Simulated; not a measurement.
# Calculated records

**Gap series from Au(111) / 4.0 Å vacuum / Au(111)**

The cell holds 22 atoms: 22 Au. Its edges and angles: a = 2.884 Å, b = 2.884 Å, c = 65.092 Å, α = 90.0°, β = 90.0°, γ = 120.0°. It derives from Au. Regions: left lead, 11 atoms (11 Au); right lead, 11 atoms (11 Au). Vacuum lies along c.

```yaml
method: plane-wave DFT, PBE, PAW files; density and current solved under bias between two reservoirs (Landauer), atoms on ideal sites; PAW set soft_1 (and 2 further levels or steps)
program: unnamed code
settings_of_one_run: cutoff 420 eV, 8×8×1 k-mesh, Fermi-Dirac occupations, smearing width 0.1 eV, left face Au(111), right face Au(111), gap 4 A, plane to plane, PAW set soft 1
cost: 2 runs, 12 min in all on 4 threads of Arm Neoverse V1, shared host (the runs of this entry)
notes: The program’s warnings: xc potential rough in thin density. Spin-orbit coupling is left out, which matters for Au.
i_v_at_0p4_v_gap_4_a: 0.1903 G0 per cell
i_v_at_0p4_v_gap_5p5_a: 0.01051 G0 per cell
decay_constant_beta_between_the_two_widest_gaps: 1.93 Å⁻¹
apparent_barrier_2beta_2_8m_from_the_widest_gaps: 3.55 eV
```

Between the two widest gaps the current (at 0.4 V) falls by a factor of 6.9 per ångström (β = 1.9 Å⁻¹), an apparent barrier of 3.6 eV. The gaps are counted from plane to plane of nuclei.

[Logs are printed without paths, hosts, clocks, repeated set-up lines and the standing remarks that a program may print on its own settings, such as how far it seeks lower states.]

[Hosts, paths, dates, database ids (printed as entryN), source tags and the programs' standing remarks are cut or masked in the printed files.]
